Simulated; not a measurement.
# Charge trapping in a frame of liquid 96GeO2-4CaO (mol %) from 2500 K (71 atoms), part 2 of 5

Does an extra electron or hole in a frame of liquid 96GeO2-4CaO (mol %) from 2500 K (71 atoms) stay spread out, or do the atoms trap it?

Kohn-Sham DFT, revPBE, PAW (set soft_2), plane waves.

The cell: 23 Ge, 1 Ca and 47 O. The starting topology of bonds comes from the classical model. Sampling is at Γ alone, for a cell whose shortest periodic width is 10 Å. The liquid is relaxed first.

So far. Step 2 (Single point at the start): The r.m.s. force at the start is 2.8 eV/Å. Step 3 (Relaxation): The relaxation converged after 20 steps, 26.6 eV below its start, with a largest force component of 0.042 eV/Å.

### 4. Single point at the relaxed geometry

The electronic structure is read at the final geometry, in a run of its own.

input.yaml

```yaml
crystal:
  lattice:
    - [10.367, 0.0, 0.0]
    - [0.0, 10.367, 0.0]
    - [0.0, 0.0, 10.367]
  atoms:
    - { symbol: Ge, position: [0.58631, 0.65223, 0.62473] }
    - { symbol: Ge, position: [0.49905, 0.55051, 0.35482] }
    - { symbol: Ge, position: [0.08531, 0.20626, 0.02382] }
    - { symbol: Ge, position: [0.80905, 0.10463, 0.41491] }
    - { symbol: Ge, position: [0.55052, 0.13804, 0.21647] }
    - { symbol: Ge, position: [0.01456, 0.84108, 0.76649] }
    [... 59 atom lines left out ...]
    - { symbol: O, position: [0.87106, 0.48198, 0.0623] }
    - { symbol: O, position: [0.97395, 0.49582, 0.30177] }
    - { symbol: O, position: [0.84974, 0.73448, 0.19933] }
    - { symbol: O, position: [0.22138, 0.10295, 0.05104] }
    - { symbol: O, position: [0.00923, 0.67363, 0.75448] }
    - { symbol: O, position: [0.91145, 0.97168, 0.38611] }
kpoints:
  mp_grid: { grid: [1, 1, 1] }
hamiltonian:
  xc: revpbe
scf:
  occupations: { method: fermi_dirac, width: 0.05 }
output:
  forces: true
  stress: true
  populations: true
  dos:
    method: { smearing: { sigma: 0.15 } }
    de: 0.1
    projected: { site_lists: { Ca: [Ca], Ge: [Ge], O: [O] } }
  eigenvalues: true
  write_density: true
  write_potential: true
  volumetric_format: npy
```

Started as:

```console
$ dft run input.yaml --threads 4 --pin off --max-ram 8192MiB --backend cpu --events-out ev --progress --plain --runs-dir out
```

Numbers of over 12 decimals in the logs are rounded to 6 here.

The program printed:

```text
[...]
Crystal: 71 atoms, lattice volume = 1114.190 Å³
Basis set: ecut = 420 eV, 21879 PW (Γ), exchange–correlation on 144×144×144 points (8 copies of the dense FFT grid, shifted against one another)
Bands: 378, of which v1, the nominal top of the filled ones, is band 307 counted from 1 (306 counted from 0)
Symmetry: 1 space group operations
[...]
k-points: 1
[...]
SCF iter   1: F=—  HF=-127422.440591 eV  |F-HF|=—  |Δ(HF+E_count)|=         —  Δρ=4.30e-3  dr2=2.66e-1  ethr=1.77e-3  ⟨swp⟩=6.0  Hψ=1446  notcnv=0  defer=46
[...]
SCF iter  10: F=-127422.407006 eV  HF=-127422.407006 eV  |F-HF|=2.89e-8  |Δ(HF+E_count)|=   2.29e-7  Δρ=1.64e-6  dr2=2.87e-8  ethr=1.63e-11  ⟨swp⟩=15.0  Hψ=2824  notcnv=0
SCF 1 converged in 10 iterations: F = -127422.407006 eV  dr2 = 2.87e-8
[...]
SCF converged after 10 iterations
Free energy (F): -127422.407006 eV
[...]
Internal energy: -127422.407003 eV  (E = F + TS)
E sigma→0 (E₀):  -127422.407004 eV
Entropy (-TS):   -0.000003 eV (-0.000 meV/atom)
Fermi energy:    4.640153 eV
[...]
--- Forces (eV/Å), atoms counted from 1 ---
  atom   1  Ge     0.01915663    -0.02494555     0.01264328
  atom   2  Ge     0.00088327     0.01570966    -0.00121480
  atom   3  Ge     0.00564796     0.02260321     0.00850951
  atom   4  Ge    -0.00493936     0.00196025    -0.00277411
  atom   5  Ge    -0.00207263    -0.00620265     0.00386417
  atom   6  Ge    -0.01144763    -0.02593184     0.00123412
  atom   7  Ge     0.00280882     0.01160625    -0.04164086
  atom   8  Ge    -0.03145930     0.00923812     0.01827391
  atom   9  Ge     0.00018972    -0.01439236    -0.01130307
  atom  10  Ge     0.00675615    -0.00864633     0.00283590
  atom  11  Ge    -0.00772849     0.01361423     0.00372538
  atom  12  Ge     0.01471391    -0.00572823     0.00109635
  atom  13  Ge    -0.00340562     0.00621277    -0.00719579
  atom  14  Ge    -0.00278572    -0.00114359     0.00040351
[...]
atom  70  O     -0.01710099    -0.01034807    -0.00073719
  atom  71  O      0.00008499     0.00070917    -0.00293461
  max |Σ_I F_I| component: 2.72e-5 eV/Å
--- Stress (GPa, compression-positive) ---
       -1.052459       0.135678      -0.205953
        0.135678       0.420311      -0.128215
       -0.205953      -0.128215       0.723935
  P = ⅓ Tr σ = 0.0306 GPa (0.306 kbar)
--- Band table (eV) ---
[...]
--- Löwdin populations: 71 sites ---
  site symbol       q [e]
     0     Ge     12.4145
     1     Ge     12.4222
     2     Ge     12.4108
[...]
70      O      6.7301
  spilling = 0.005519 (of n_electrons = 614.000000)
```

The job ended after 18 s (4 threads of Arm Neoverse V1, shared host; peak memory 1.5 GiB).

Numbers from this run:

| Property | Result |
| --- | --- |
| free energy | -127422.4070 eV |
| free energy per atom | -1794.6818 eV/atom |
| SCF cycles | 10 |
| pressure | 0.0306 GPa |
| r.m.s. force component | 0.01027 eV/Å |
| longest force | 0.04332 eV/Å |
| Fermi energy | 4.64 eV |
| gap (highest filled to lowest empty level) | 1.38 eV |
| spilling of the projection | 0.005519 |

Löwdin charges by element and coordination (they lack the spilled electrons, 0.048 e an atom on average):

```csv
element,coordination,atoms,mean charge (e),spread,least,most
Ca,all,1,1.82,0,1.82,1.82
Ge,all,23,1.58,0.0223,1.51,1.61
Ge,4,22,1.59,0.022,1.51,1.61
Ge,5,1,1.56,0,1.56,1.56
O,all,47,-0.742,0.0354,-0.920,-0.692
O,2,44,-0.741,0.0344,-0.920,-0.692
O,3,3,-0.759,0.0453,-0.791,-0.695
```

States in the cell by windows of 1 eV, zero at the Fermi level; the larger projections on atomic orbitals stand beside the total:

| from (eV) | to (eV) | total | O p | Ge p | Ge s |
| --- | --- | --- | --- | --- | --- |
| -14 | -12 | 0.0 | 0.0 | 0.0 | 0.0 |
| -12 | -11 | 0.5 | 0.3 | 0.0 | 0.2 |
| -11 | -10 | 9.1 | 5.0 | 0.3 | 3.3 |
| -10 | -9 | 11.2 | 6.3 | 0.6 | 3.5 |
| -9 | -8 | 14.4 | 8.5 | 1.2 | 3.4 |
| -8 | -7 | 10.0 | 6.5 | 1.4 | 1.5 |
| -7 | -6 | 26.4 | 19.3 | 6.0 | 0.3 |
| -6 | -5 | 23.2 | 17.3 | 4.6 | 0.3 |
| -5 | -4 | 33.9 | 27.3 | 3.8 | 0.5 |
| -4 | -3 | 58.4 | 52.8 | 2.9 | 0.3 |
| -3 | -2 | 72.5 | 69.6 | 1.2 | 0.2 |
| -2 | -1 | 18.9 | 18.2 | 0.2 | 0.0 |
| -1 | 0 | 3.5 | 3.3 | 0.1 | 0.0 |
| 0 | 1 | 2.0 | 0.5 | 0.1 | 1.0 |
| 1 | 2 | 0.0 | 0.0 | 0.0 | 0.0 |
| 2 | 3 | 11.7 | 3.3 | 1.4 | 5.1 |
| 3 | 4 | 11.3 | 3.2 | 1.7 | 4.6 |
| 4 | 5 | 14.9 | 3.6 | 3.5 | 4.4 |

Between -26 and -14 eV lie 317 more states.

The levels nearest the highest filled one (over half full), pooled over k-points and spins:

```
level less the highest filled one (eV)  occupation
                                 -1.11           2
                                -0.981           2
                                -0.920           2
                                -0.621           2
                                -0.266           2
                                     0           2
                                  1.38           0
                                  2.90           0
                                  3.00           0
                                  3.06           0
                                  3.21           0
                                  3.32           0
```

Electrostatic potential energy in the ac plane at fractional y = 0.328, with atoms of Ge and Ca and O within 0.2 Å of it. With pseudopotentials it is smooth inside the atoms' cores, unlike the true potential.

Ten even steps from '0' (-34 eV) to '9' (11 eV), each cell a mean:
```
98600278888999999999999999999
99721388778999999999999999999
99887888888999999999999999999
88888999889999999999999999999
65467898537999999999999999998
20015898315899999999999999987
10004799878878885589999999986
30015899987545730039999999987
75567899986322540049999999998
88888999866423676689999999999
99999999877766899999999999999
99999999988888999999999999999
99999998888999999999999999999
88999888778999999999999999888
45773247778999999999999998775
01440006888999999999999999741
00251038999999999999999999730
01478899999999999999999999741
45789999999999999999999999875
88899999999999888889999999998
99999999999999876678999999999
99889999999888754468999999999
98888999999778865578999999999
98854788889899887789999999999
```
Columns run along a (10.4 Å; values clipped at the 3rd and 97th percentile), rows up along c (10.4 Å). Atoms in or near the plane, at fractional coordinates: Ge at (0.01, 0.30), Ca at (0.07, 0.72), O at (0.18, 0.34), O at (0.58, 0.66).

Valence density in the ac plane at fractional y = 0.328, with atoms of Ge and Ca and O within 0.2 Å of it. It is the smooth field of the valence electrons, not physical close to the nuclei.

Ten steps, logarithmic in the rise over the least value, from '_' (0 e/Å³) to '@' (41 e/Å³), each cell a mean:
```
__..::==++==::..__________________________________________
____::==++--::..__________________________________________
____..::::....____________________________________________
______________....::..____________________________________
..::::..______::--==::..__________________________________
--==++==..____::--==--..________________________________..
==++**++::____..::::::..____..::----::__________________..
--==++==..________..........::--++++==..__________________
..::::..________......::--::::--++++==..__________________
______________..::::::::::::..::::--::____________________
______________..::::::......______________________________
________________......____________________________________
__________________________________________________________
________........________________________________........__
......::====--::..______________________________..::::....
##++::--++**++::..________________________________....::==
@@##----==++==::____________________________________..::##
**++::..::::..________________________________________..==
....____________________________________________________..
..________________________________....__________________..
______________________________....::::..__________________
____________________..::::......::::::..__________________
______....__________..::::..............__________________
____..----::..______........______________________________
```
Columns run along a (10.4 Å), rows up along c (10.4 Å). Atoms in or near the plane, at fractional coordinates: Ge at (0.01, 0.30), Ca at (0.07, 0.72), O at (0.18, 0.34), O at (0.58, 0.66).

The highest filled and lowest empty levels differ by 1.38 eV (at Γ alone); a semilocal functional tends to put such gaps too low. In a disordered cell it changes from sample to sample and from frame to frame. Mean Löwdin charges: Ca +1.82, Ge +1.58, O -0.74 e (they miss 0.55 % of the electrons, so they add up to more than the cell's charge). The largest share in the top eV of filled states is O p (97 % of the projected weight), and in the lowest eV of empty states Ge s (51 % of the projected weight).

### 5. An extra electron, atoms held

The electron count changes by one with the atoms held: a vertical process, on a uniform background, with spin and a narrow Fermi–Dirac smearing. Its energy against the neutral cell hangs on the program's zero of potential.

input.yaml, the sections that differ from step 4:

```yaml
crystal:
  lattice:
    - [10.367, 0.0, 0.0]
    - [0.0, 10.367, 0.0]
    - [0.0, 0.0, 10.367]
  atoms:
    [... the 71 atom lines of step 4 ...]
total_charge: -1
scf:
  occupations: { method: fermi_dirac, width: 0.01 }
  lower_state_search: "off"
magnetization:
  spin_polarized: true
  initial_magnetization: 1
# kpoints, hamiltonian, output: as in step 4
```

The program printed:

```text
[...]
Crystal: 71 atoms, lattice volume = 1114.190 Å³
Basis set: ecut = 420 eV, 21879 PW (Γ), exchange–correlation on 144×144×144 points (8 copies of the dense FFT grid, shifted against one another)
Bands: 379, of which v1, the nominal top of the filled ones, is band 308 counted from 1 (307 counted from 0)
Symmetry: 1 space group operations
[...]
k-points: 1
[...]
Starting moments: Σ|m| = 1 μB on 71 of 71 sites
[...]
SCF iter   1: F=—  HF=-127433.481903 eV  |F-HF|=—  |Δ(HF+E_count)|=         —  Δρ=4.47e-2 (↑4.47e-2 ↓4.31e-2)  dr2=7.63e1  dr2_m=4.41e-1  M=1.000 μB ∫|m|=1.084 μB  β_m=1.00  ethr=3.10e-3  ⟨swp⟩=8.0  Hψ=3122  notcnv=0  defer=63
[...]
spin=Collinear: Resta preconditioning applied to the charge; magnetization (m = ρ↑ − ρ↓) channel mixes plain (no charge-response kernel on spin).
SCF iter   2: F=—  HF=-127420.233611 eV  |F-HF|=—  |Δ(HF+E_count)|=         —  Δρ=2.65e-2 (↑2.59e-2 ↓2.65e-2)  dr2=1.87e1  dr2_m=2.72e-1  M=0.257 μB ∫|m|=0.327 μB  β_m=0.30  ethr=3.10e-3  ⟨swp⟩=2.5  Hψ=1504  notcnv=0  defer=129
[...]
SCF iter  15: F=—  HF=-127417.055693 eV  |F-HF|=—  |Δ(HF+E_count)|=   2.99e-4  Δρ=2.28e-4 (↑2.28e-4 ↓2.28e-4)  dr2=1.40e-8  dr2_m=5.32e-4  M=0.658 μB ∫|m|=0.720 μB  β_m=0.30  ethr=9.32e-12  ⟨swp⟩=4.0  Hψ=2244  notcnv=0  defer=130
[...]
spin-set hold released at iteration 15 (site moments' squared step at or under half its running peak, from the soft ceiling on): the magnetisation degrees of freedom join the quasi-Newton model from the next iteration; the mixer history was flushed
SCF iter  16: F=—  HF=-127417.055961 eV  |F-HF|=—  |Δ(HF+E_count)|=   2.67e-4  Δρ=2.18e-4 (↑2.18e-4 ↓2.17e-4)  dr2=1.60e-7  dr2_m=4.83e-4  M=0.696 μB ∫|m|=0.763 μB  β_m=0.18  ethr=2.28e-12  ⟨swp⟩=5.0  Hψ=2274  notcnv=0  defer=130
[...]
SCF iter  25: F=-127417.057238 eV  HF=-127417.057238 eV  |F-HF|=1.31e-10  |Δ(HF+E_count)|=  6.69e-10  Δρ=2.45e-7 (↑2.45e-7 ↓2.26e-7)  dr2=2.27e-10  dr2_m=5.25e-10  M=0.896 μB ∫|m|=1.008 μB  ethr=1.00e-12  ⟨swp⟩=5.0  Hψ=3372  notcnv=0
SCF 1 converged in 25 iterations: F = -127417.057238 eV  dr2 = 2.27e-10
[...]
SCF converged after 25 iterations
Magnetization: 0.8962 μB (307.9481 up, 307.0519 down)
Absolute magnetization: 0.9681 μB (∫|ρ↑−ρ↓|, with the PAW one-centre terms)
[...]
Per-site moments (μB) at R_I (Å): [(0.00191129, 0.725167), (0.00237527, 0.721375), (0.00818128, 0.717847), (0.00563434, 0.728128), (0.00726589, 0.721673), [...]
Free energy (F): -127417.057238 eV
[...]
Internal energy: -127417.053156 eV  (E = F + TS)
E sigma→0 (E₀):  -127417.055197 eV
Entropy (-TS):   -0.004082 eV (-0.057 meV/atom)
Fermi energy:    5.399903 eV
[...]
--- Forces (eV/Å), atoms counted from 1 ---
  atom   1  Ge    -0.02003371     0.06915683     0.04549193
  atom   2  Ge    -0.08736868     0.08643583    -0.14914750
  atom   3  Ge     0.12275164    -0.13225588    -0.01226261
  atom   4  Ge    -0.09223715     0.02450794    -0.07347963
  atom   5  Ge    -0.03031905    -0.27700382    -0.16659971
  atom   6  Ge     0.04336660     0.11305193     0.21379897
  atom   7  Ge    -0.12989648     0.09808905     0.02122689
  atom   8  Ge    -0.07021688    -0.05292292     0.07097620
  atom   9  Ge     0.18236840     0.09090840     0.05351174
  atom  10  Ge    -0.13674512     0.08080923     0.20690082
  atom  11  Ge     0.09825235     0.11115240     0.03747139
  atom  12  Ge     0.00571405    -0.00735722     0.06030251
  atom  13  Ge    -0.03859199    -0.09200486     0.01582881
  atom  14  Ge     0.04650234     0.08045623     0.11906898
[...]
atom  70  O     -0.03967744    -0.11572937    -0.07940602
  atom  71  O      0.06713292    -0.09215816     0.00391626
  max |Σ_I F_I| component: 7.33e-6 eV/Å
--- Stress (GPa, compression-positive) ---
       -0.171525       0.072659      -0.205927
        0.072659       1.284893      -0.157244
       -0.205927      -0.157244       1.584199
  P = ⅓ Tr σ = 0.8992 GPa (8.992 kbar)
--- Band table (eV) ---
[...]
--- Löwdin populations: 71 sites ---
  site symbol       q [e]    m [muB]
     0     Ge     12.4327     0.0104
     1     Ge     12.4426     0.0133
     2     Ge     12.4486     0.0346
[...]
70      O      6.7359     0.0060
  spilling = 0.005533 (of n_electrons = 615.000000)
```

Run time: 88 s. Hardware: 4 threads; peak memory 2.4 GiB.

An extra electron, atoms held: the energy stands 5.35 eV above that of the reference, with a moment of 0.90 μB.

The levels nearest the highest filled one (over half full), pooled over k-points and spins:

```
level less the highest filled one (eV)  occupation
                                 -1.79           1
                                 -1.53           1
                                 -1.53           1
                                     0       0.948
                                0.0581       0.052
                                  1.57           0
                                  1.63           0
                                  1.65           0
```

Spin density in the ac plane at fractional y = 0.328, with atoms of Ge and Ca and O within 0.2 Å of it.

Values in units of 1e-2 e/Å³, 13 rows by 16 columns, each cell a mean:
```
 0.1  0.1  2.3  0.5  0.1  0.1  0.0  0.0  0.0  0.0  0.0  0.0  0.0  0.0  0.0  0.1
 0.1  0.0  0.0  0.0  0.0  0.0  0.0  0.0  0.0  0.0  0.0  0.0  0.0  0.0  0.0  0.1
 0.0  0.0  0.0  0.0  0.0  0.0  0.0  0.0  0.0  0.0  0.0  0.0  0.0  0.0  0.0  0.1
 0.0  0.1  0.0  0.0  0.1  0.1  0.1  0.1  0.0  0.0  0.0  0.0  0.0  0.0  0.0  0.0
 0.0  0.0  0.0  0.0  0.0  0.0  0.2  0.1  0.1  0.1  0.0  0.0  0.0  0.0  0.0  0.0
 0.0  0.0  0.0  0.0  0.1  0.1  0.0  0.1  0.0  0.0  0.0  0.0  0.0  0.0  0.0  0.0
 0.1  0.0  0.0  0.0  0.0  0.0  0.0  0.0  0.0  0.0  0.0  0.0  0.0  0.0  0.0  0.0
 0.3  0.1  0.1  0.0  0.1  0.2  0.1  0.0  0.0  0.0  0.0  0.0  0.0  0.0  0.0  0.2
-0.1  0.1  0.7  0.1  0.1  0.2  0.1  0.0  0.0  0.0  0.0  0.0  0.0  0.0  0.0  0.2
 0.0  0.1  0.0  0.0  0.0  0.1  0.0  0.0  0.0  0.0  0.0  0.0  0.0  0.0  0.1  0.3
 0.0  0.0  0.0  0.0  0.0  0.0  0.0  0.1  0.1  0.0  0.0  0.0  0.0  0.0  0.1  0.1
 0.0  0.0  0.0  0.0  0.0  0.0  0.0  0.1  0.1  0.0  0.1  0.1  0.0  0.0  0.0  0.0
 0.1  0.0  0.3  0.1  0.0  0.0  0.0  0.0  0.1  0.1  0.1  0.1  0.0  0.0  0.0  0.0
```
Columns run along a (10.4 Å), rows up along c (10.4 Å). Atoms in or near the plane, at fractional coordinates: Ge at (0.01, 0.30), Ca at (0.07, 0.72), O at (0.18, 0.34), O at (0.58, 0.66).

(Part 2 of 5 ends here.)

[Logs are printed without paths, hosts, clocks, repeated set-up lines and the standing remarks that a program may print on its own settings, such as how far it seeks lower states.]

[Hosts, paths, dates, database ids (printed as entryN), source tags and the programs' standing remarks are cut or masked in the printed files.]
